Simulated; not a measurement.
Records of electronic-structure calculations.

**Fluorite-type CaF2, an end member of the CaF2–CdF2 series (96 atoms): geometry optimisation**

The cell holds 96 atoms: 32 Ca and 64 F. Cell: a = 10.926 Å, b = 10.926 Å, c = 10.926 Å, α = 90.0°, β = 90.0°, γ = 90.0°. It derives from CaF2 (fluorite-type), repeated 2×2×2. fluorite-type CaF2, 2 x 2 x 2 conventional cells, 0 of 32 Ca sites given to Cd at random (x = 0.000), lattice by Vegard's rule (a = 5.463 A); every coordinate displaced by a Gaussian of 0.09 A; then relaxed.

* method: Kohn-Sham DFT, PBE, PAW (set soft_2), plane waves
* program: unnamed code
* settings of one run: cutoff 420 eV, 1×1×1 k-mesh, Gaussian occupations, smearing width 0.05 eV, threads 4, repeats 1×1×1
* cost: 3 runs, 78 s in all on 4 threads of Intel Xeon Platinum 8259CL at 2.50GHz (Skylake/Cascade Lake), shared host (the runs of this entry)
* notes: One k-point samples the zone, so gaps and level spacings can miss the band edges.
* energy change in the relaxation: -78.26 meV/atom
* r.m.s. displacement: 0.1526 Å
* largest displacement: 0.3008 Å
* free energy per atom: -1146.6002 eV/atom
* density: 3.181 g/cm³
* pressure: 2.179 GPa
* r.m.s. force component: 0.00487 eV/Å
* spacing of highest filled and lowest empty level: 7.295 eV
* wall time of the 3 DFT runs: 78 s

Relaxation lowers the energy by 78.3 meV/atom and moves atoms by 0.15 Å r.m.s.; the r.m.s. force component goes from 0.76 to 0.0049 eV/Å. By the final cutoffs 0 of 255 bonded pairs parted and 1 joined. The r.m.s. move is of the size of the random displacements put into the start (0.156 Å r.m.s. in three dimensions). First to last step the energy falls by 7.513 eV; the largest move, 0.30 Å, is that of F87.

[Hosts, paths, dates, database ids (printed as entryN), source tags and the programs' standing remarks are cut or masked in the printed files.]
